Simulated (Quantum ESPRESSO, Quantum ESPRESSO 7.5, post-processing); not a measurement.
# 2H-WSeTe, 2 layers, AA' stacking, stepped through the field along the normal

Aim: how the results for 2H-WSeTe, 2 layers, AA' stacking change with the field along the normal.

Calculated with Quantum ESPRESSO 7.5; plane-wave DFT, PBE, GBRV ultrasoft pseudopotentials (geometry by pw.x at PBE-D3(BJ), GBRV ultrasoft).

Most raw output is cut from this account.

## (1) The structure

The cell holds 6 atoms: 2 Te, 2 W and 2 Se. Cell: a = 3.435 Å, b = 3.435 Å, c = 27.915 Å, α = 90.0°, β = 90.0°, γ = 120.0°. It derives from WSeTe. Vacuum lies along c.

Set-up: Cell and atoms are relaxed without a field with a D3(BJ) correction and then held. Sawtooth field with dipole correction, 17 Å of vacuum in the starting cell, Fermi-Dirac smearing of 0.002 Ry; bands along a path at each field.

Members -0.05, 0.1, -0.1, 0.2, -0.2, 0.3 and -0.3 took the same steps and show in the table alone.

This sheet is a model structure: its symmetry is held, and its stability is not tested here.

## (2) Variable-cell relaxation of the reference

What the set-up leaves free in this member is relaxed.

File ref.relax.in:

```
&control
  prefix = 'ref.relax'
  outdir = './out'
  pseudo_dir = './pseudo'
  nstep = 80
  forc_conv_thr = 0.0004
  calculation = 'vc-relax'
  etot_conv_thr = 1e-06
/
&system
  ibrav = 0
  nat = 6
  ntyp = 3
  ecutwfc = 50
  ecutrho = 250
  vdw_corr = 'grimme-d3'
  dftd3_version = 4
  occupations = 'smearing'
  smearing = 'fd'
  degauss = 0.004
/
&electrons
  conv_thr = 1e-09
  mixing_beta = 0.4
  electron_maxstep = 120
  mixing_mode = 'plain'
/
&ions
/
&cell
  cell_dofree = '2Dxy'
  press_conv_thr = 0.3
/
ATOMIC_SPECIES
  Te  127.6000  te_pbe_v1.uspp.F.UPF
  W   183.8400  w_pbe_v1.2.uspp.F.UPF
  Se  78.9710  se_pbe_v1.uspp.F.UPF
CELL_PARAMETERS angstrom
  3.43500000000000 0.00000000000000 0.00000000000000
  -1.71750000000000 2.97479726199955 0.00000000000000
  0.00000000000000 0.00000000000000 27.91509351221434
ATOMIC_POSITIONS crystal
  Te  0.333333333300 0.666666666700 0.304494770769
  W   0.000000000000 0.000000000000 0.378215934754
  Se  0.333333333300 0.666666666700 0.442683337267
  Te  0.000000000000 0.000000000000 0.557316662733
  W   0.333333333300 0.666666666700 0.631037826718
  Se  0.000000000000 0.000000000000 0.695505229231
K_POINTS automatic
  12 12 1 0 0 0
```

Run with:

```console
OMP_NUM_THREADS=1 mpirun -n 4 pw.x -nk 4 -in ref.relax.in > ref.relax.out
```

Run time: 27 min. Hardware: 4 MPI ranks of Arm Neoverse V1, shared host; peak memory 1.5 GiB; 1.8 h of CPU time.

Relaxation path:

```tsv
step	energy less that of the first step (eV)	largest force (eV/Å)	volume (Å³)
1	0.0000	2.3529	285.25
2	-0.4368	1.6932	281.21
3	-0.7506	0.9718	277.07
4	-0.8512	0.1540	273.32
5	-0.8581	0.1275	274.53
6	-0.8627	0.1576	275.77
7	-0.8671	0.1570	277.14
8	-0.8707	0.0846	279.20
9	-0.8711	0.0512	279.37
10	-0.8715	0.0667	279.41
11	-0.8722	0.1030	279.42
12	-0.8733	0.1404	279.41
13	-0.8750	0.1793	279.41
14	-0.8777	0.2185	279.40
15	-0.8816	0.2546	279.40
16	-0.8869	0.2730	279.40
17	-0.8914	0.2624	279.43
18	-0.8934	0.1809	279.45
19	-0.8952	0.0494	279.46
20	-0.8953	0.0012	279.46
21	-0.8953	0.0004	279.46
22	-0.8930	0.0005	279.46
```

```tsv
cell as run	before	after	change
a (Å)	3.435	3.400	-1.0 %
b (Å)	3.435	3.400	-1.0 %
```

The atoms that moved most (Å, along periodic axes as changes of fractional coordinates times the final cell, across vacuum about the mean position):

```tsv
atom	dx	dy	dz	length
Se6	0.000	0.000	-0.354	0.354
Te1	0.000	0.000	0.354	0.354
W2	0.000	0.000	0.186	0.186
W5	0.000	0.000	-0.184	0.184
Te4	0.000	0.000	-0.019	0.019
Se3	0.000	0.000	0.017	0.017
```

Final coordinates:

```cif
data_structure
_symmetry_space_group_name_H-M 'P 1'
_symmetry_Int_Tables_number 1
_cell_length_a 3.4000
_cell_length_b 3.4000
_cell_length_c 27.9151
_cell_angle_alpha 90.000
_cell_angle_beta 90.000
_cell_angle_gamma 120.000
_cell_volume 279.46
loop_
_atom_site_label
_atom_site_type_symbol
_atom_site_fract_x
_atom_site_fract_y
_atom_site_fract_z
_atom_site_occupancy
Te1 Te 0.33333 0.66667 0.31716 1
W2 W 0.00000 0.00000 0.38489 1
Se3 Se 0.33333 0.66667 0.44328 1
Te4 Te 0.00000 0.00000 0.55665 1
W5 W 0.33333 0.66667 0.62445 1
Se6 Se 0.00000 0.00000 0.68283 1
```

 The last row is no step: it is a fresh SCF in the final cell with a new plane-wave basis, +2 meV from the row before.

This step gave:

```
free energy  : -6242.0079 eV
Fermi energy : 3.276 eV
```

## (3) Ground state, 0 V/Å

The self-consistent run of this member.

Level of this step: plane-wave DFT, PBE, GBRV ultrasoft pseudopotentials (Quantum ESPRESSO 7.5).

File m0.scf.in:

```
&control
  prefix = 'm0.scf'
  outdir = './out'
  pseudo_dir = './pseudo'
  calculation = 'scf'
  tprnfor = .true.
  tefield = .true.
  dipfield = .true.
/
&system
  ibrav = 0
  nat = 6
  ntyp = 3
  ecutwfc = 40
  ecutrho = 200
  occupations = 'smearing'
  smearing = 'fd'
  degauss = 0.002
  edir = 3
  emaxpos = 0.97
  eopreg = 0.04
  eamp = 0.0
  nbnd = 32
/
&electrons
  conv_thr = 1e-09
  mixing_beta = 0.4
  electron_maxstep = 120
  mixing_mode = 'plain'
/
ATOMIC_SPECIES
  Te  127.6000  te_pbe_v1.uspp.F.UPF
  W   183.8400  w_pbe_v1.2.uspp.F.UPF
  Se  78.9710  se_pbe_v1.uspp.F.UPF
CELL_PARAMETERS angstrom
  3.39999782100000 0.00000000000000 0.00000000000000
  -1.69999891000000 2.94448448600000 0.00000000000000
  0.00000000000000 0.00000000000000 27.91509351200000
ATOMIC_POSITIONS crystal
  Te  0.333333333300 0.666666666700 0.317161863600
  W   0.000000000000 0.000000000000 0.384886770300
  Se  0.333333333300 0.666666666700 0.443276819800
  Te  0.000000000000 0.000000000000 0.556653108100
  W   0.333333333300 0.666666666700 0.624446825700
  Se  0.000000000000 0.000000000000 0.682828373800
K_POINTS automatic
  12 12 1 0 0 0
```

Run with:

```console
OMP_NUM_THREADS=1 mpirun -n 4 pw.x -nk 4 -in m0.scf.in > m0.scf.out
```

The job ended after 3.7 min (4 MPI ranks; peak memory 1.3 GiB).

Read from the output:

| Property | Result |
| --- | --- |
| free energy | -6239.3924 eV |
| Fermi energy | 3.297 eV |
| dipole along the normal | -0.07443 e·Å |
| valence top, on the run's zero | 2.903 eV |
| conduction bottom, on the run's zero | 3.731 eV |
| gap by band count | 0.8278 eV |

## (4) Potential by pp.x, 0 V/Å

plot_num = 11 writes the bare and Hartree potential, from which vacuum levels or, in a crystal, the mean potential are read.

File m0.pot.in:

```
&inputpp
  prefix = 'm0.scf'
  outdir = './out'
  filplot = 'm0.pot.dat'
  plot_num = 11
/
```

Run with:

```console
OMP_NUM_THREADS=1 mpirun -n 4 pp.x -in m0.pot.in > m0.pot.out
```

Wall time 1.4 s (4 MPI ranks); peak memory 0.18 GiB.

This step gave:

- slope of the potential above: 6.14e-5 eV/Å
- upper vacuum line continued to the top atoms, over the valence top: 5.276 eV
- slope of the potential below: -8.22e-5 eV/Å
- lower vacuum line continued to the bottom atoms, over the valence top: 3.931 eV
- vacuum level at the upper face over the valence top of the mesh: 5.277 eV
- vacuum level at the lower face over the valence top of the mesh: 3.931 eV

The potential energy, planar mean oscillates, so the rows of the table below give means over windows of 1 Å about each position, cut where the curve ends. Its maxima inside the range that stand out by 2 % of the span (Å: eV): 8.8: 22.5, 11.6: -6.06, 13.8: 3.43, 15.6: 22.9, 18.3: -5.38, 26.9: 5.28. Its minima: 7.9: -0.334, 10.7: -10.8, 12.3: -15.6, 14.7: 0.391, 17.4: -10.2, 19.1: -15.0.

Electrostatic potential energy of an electron, with the sawtooth; zero at the highest filled level of the SCF mesh. Table of potential energy, planar mean by z; means over each step:

```tsv
z (Å)	potential energy, planar mean (eV)
0	4.03
1	3.93
2	3.93
3	3.93
4	3.93
5	3.93
6	3.90
7	3.38
8	3.81
9	16.8
10	-5.30
11	-9.32
12	-11.0
13	-4.55
14	2.77
15	10.2
16	10.9
17	-7.64
18	-7.44
19	-12.0
20	0.903
21	5.05
22	5.26
23	5.28
24	5.28
25	5.28
26	5.28
27	5.17
```

## (5) Bands along a path, 0 V/Å

Bands along a path place the edges.

m0.bands.in is the input of step 3 with these lines changed:

```diff
@@ -1,7 +1,6 @@
 &control
-  prefix = 'm0.scf'
+  prefix = 'm0.bands'
   outdir = './out'
   pseudo_dir = './pseudo'
-  calculation = 'scf'
-  tprnfor = .true.
+  calculation = 'bands'
   tefield = .true.
@@ -25,6 +24,6 @@
 &electrons
-  conv_thr = 1e-09
+  conv_thr = 1e-07
   mixing_beta = 0.4
   electron_maxstep = 120
-  mixing_mode = 'plain'
+  mixing_mode = 'local-TF'
 /
@@ -45,3 +44,7 @@
   Se  0.000000000000 0.000000000000 0.682828373800
-K_POINTS automatic
-  12 12 1 0 0 0
+K_POINTS crystal_b
+4
+  0.0000000000 0.0000000000 0.0000000000 10
+  0.5000000000 0.0000000000 0.0000000000 10
+  0.3333333333 0.3333333333 0.0000000000 10
+  0.0000000000 0.0000000000 0.0000000000 1
```

Run with:

```console
cp -r out/m0.scf.save out/m0.bands.save
cp out/m0.scf.xml out/m0.bands.xml
OMP_NUM_THREADS=1 mpirun -n 4 pw.x -nk 4 -in m0.bands.in > m0.bands.out
```

It took 71 s on 4 MPI ranks; peak memory 0.47 GiB; 4.7 min of CPU time.

Numbers from this step:

```
valence top, on the run's zero       : 2.904 eV
conduction bottom, on the run's zero : 3.693 eV
gap by band count                    : 0.7895 eV
```

Band numbers count within the set of bands kept for display. Electronic bands along the path, in eV, zero at the highest filled level of the SCF mesh; v1 is the highest filled band, c1 the lowest empty one:

```tsv
point	v4	v3	v2	v1	c1	c2	c3	c4
Γ	-0.74	-0.74	-0.56	-0.04	2.29	2.29	2.96	2.96
halfway	-1.62	-1.29	-1.00	-0.75	1.10	1.73	1.80	2.39
M	-1.55	-1.13	-0.89	-0.48	1.62	1.63	2.24	2.34
halfway	-2.47	-1.98	-0.87	-0.23	1.34	1.91	2.01	2.26
K	-2.66	-2.07	-0.61	0.00	0.89	1.51	1.60	2.45
halfway	-1.74	-1.31	-1.08	-0.45	0.83	1.43	1.64	2.10
Γ	-0.74	-0.74	-0.56	-0.04	2.29	2.29	2.96	2.96
```

Along this path the valence top lies at K and the conduction bottom between K and Γ. The valence levels at K and Γ lie only 0.04 eV apart, so strain, functional or spin-orbit coupling can change their order; in real monolayers of this family spin-orbit coupling lifts K.

## (6) Ground state, 0.05 V/Å

m1.scf.in is the input of step 3 with these lines changed:

```diff
@@ -1,3 +1,3 @@
 &control
-  prefix = 'm0.scf'
+  prefix = 'm1.scf'
   outdir = './out'
@@ -21,3 +21,3 @@
   eopreg = 0.04
-  eamp = 0.0
+  eamp = 0.00097235
   nbnd = 32
@@ -29,2 +29,3 @@
   mixing_mode = 'plain'
+  startingpot = 'file'
 /
```

Run with:

```console
cp -r out/m0.scf.save out/m1.scf.save
OMP_NUM_THREADS=1 mpirun -n 4 pw.x -nk 4 -in m1.scf.in > m1.scf.out
```

The job ended after 2.7 min (4 MPI ranks; peak memory 1.3 GiB).

Numbers from this step:

* free energy: -6239.3896 eV
* Fermi energy: 3.301 eV
* dipole along the normal: -0.04128 e·Å
* valence top, on the run's zero: 2.924 eV
* conduction bottom, on the run's zero: 3.719 eV
* gap by band count: 0.7950 eV

## (7) Self-consistent run, 0.4 V/Å

m9.scf.in is the input of step 6 with these lines changed:

```diff
@@ -1,3 +1,3 @@
 &control
-  prefix = 'm1.scf'
+  prefix = 'm9.scf'
   outdir = './out'
@@ -21,3 +21,3 @@
   eopreg = 0.04
-  eamp = 0.00097235
+  eamp = 0.00777876
   nbnd = 32
```

Run with:

```console
cp -r out/m0.scf.save out/m9.scf.save
OMP_NUM_THREADS=1 mpirun -n 4 pw.x -nk 4 -in m9.scf.in > m9.scf.out
```

Wall time 5.5 min (4 MPI ranks); peak memory 1.2 GiB.

This step gave:

```
free energy                          : -6239.4158 eV
Fermi energy                         : 3.318 eV
dipole along the normal              : 0.1914 e·Å
valence top, on the run's zero       : 3.057 eV
conduction bottom, on the run's zero : 3.619 eV
gap by band count                    : 0.5628 eV
```

## (8) Self-consistent run, -0.4 V/Å

m10.scf.in is the input of step 7 with these lines changed:

```diff
@@ -1,3 +1,3 @@
 &control
-  prefix = 'm9.scf'
+  prefix = 'm10.scf'
   outdir = './out'
@@ -21,3 +21,3 @@
   eopreg = 0.04
-  eamp = 0.00777876
+  eamp = -0.00777876
   nbnd = 32
```

Run with:

```console
cp -r out/m0.scf.save out/m10.scf.save
OMP_NUM_THREADS=1 mpirun -n 4 pw.x -nk 4 -in m10.scf.in > m10.scf.out
```

The job ended after 4 min (4 MPI ranks; peak memory 1.3 GiB; 16 min of CPU time).

Numbers from this step:

```
free energy                          : -6239.4752 eV
Fermi energy                         : 3.266 eV
dipole along the normal              : -0.3394 e·Å
valence top, on the run's zero       : 2.767 eV
conduction bottom, on the run's zero : 3.807 eV
gap by band count                    : 1.040 eV
```

## (9) The series side by side

The series in one table, energies over the lowest:

```tsv
the field along the normal	dipole (e Å)	gap along the path (eV)	upper vacuum line at the top atoms, over the zero (eV)	lower vacuum line at the bottom atoms, over the zero (eV)	energy (eV)
-0.4 V/Å	-0.3394	0.9979	5.685	3.635	0.0000
-0.3 V/Å	-0.2731	0.9656	5.596	3.722	0.0306
-0.2 V/Å	-0.2069	0.9152	5.495	3.796	0.0546
-0.1 V/Å	-0.1407	0.8535	5.385	3.863	0.0720
-0.05 V/Å	-0.1075	0.8221	5.33	3.897	0.0782
0 V/Å	-0.07443	0.7895	5.276	3.931	0.0827
0.05 V/Å	-0.04128	0.7571	5.223	3.966	0.0856
0.1 V/Å	-0.008057	0.7253	5.169	4.002	0.0869
0.2 V/Å	0.05823	0.6589	5.064	4.074	0.0844
0.3 V/Å	0.1247	0.5929	4.96	4.151	0.0752
0.4 V/Å	0.1914	0.528	4.856	4.23	0.0594
```

## (10) Worked from the printed numbers

4πα/A = 180.95 × 0.6628 e Å²/V / 10.011 Å² = 11.98 Å.

In linear response the energy changes by −(p₀ + p)E/2: at 0.2 V/Å, −(-0.0744 + 0.0582) × 0.2/2 = 0.0016 eV; the runs give 0.0016 eV.

## (11) What came out

- 4πα/A from the weak fields: 11.98 Å
- gap along the path, at -0.4 V/Å and at 0.4 V/Å: 1.00, 0.53 eV
- upper vacuum line at the top atoms, over the zero, at -0.4 V/Å and at 0.4 V/Å: 5.68, 4.86 eV
- lower vacuum line at the bottom atoms, over the zero, at -0.4 V/Å and at 0.4 V/Å: 3.63, 4.23 eV

In words: The series holds 11 members; 4πα/A from the weak fields: 11.98 Å (PBE, GBRV ultrasoft). The strongest fields leave the weak-field line by 0.2 % of the induced dipole. From -0.4 V/Å to 0.4 V/Å the gap along the path falls from 1.00 to 0.53 eV. From -0.4 V/Å to 0.4 V/Å the upper vacuum line at the top atoms, over the zero falls from 5.68 to 4.86 eV. From -0.4 V/Å to 0.4 V/Å the lower vacuum line at the bottom atoms, over the zero rises from 3.63 to 4.23 eV. Ions are held; semilocal gaps are too small; in strong fields empty levels can belong to the vacuum; one stacking.

[Logs are printed without paths, hosts, clocks, repeated set-up lines and the standing remarks that a program may print on its own settings, such as how far it seeks lower states.]

[Hosts, paths, dates, database ids (printed as entryN), source tags and the programs' standing remarks are cut or masked in the printed files.]

[Maps of the electrostatic potential energy from the unnamed code leave out the sawtooth potential of an applied field or a dipole correction, so their vacuum need not be flat; planar profiles and work functions include it.]
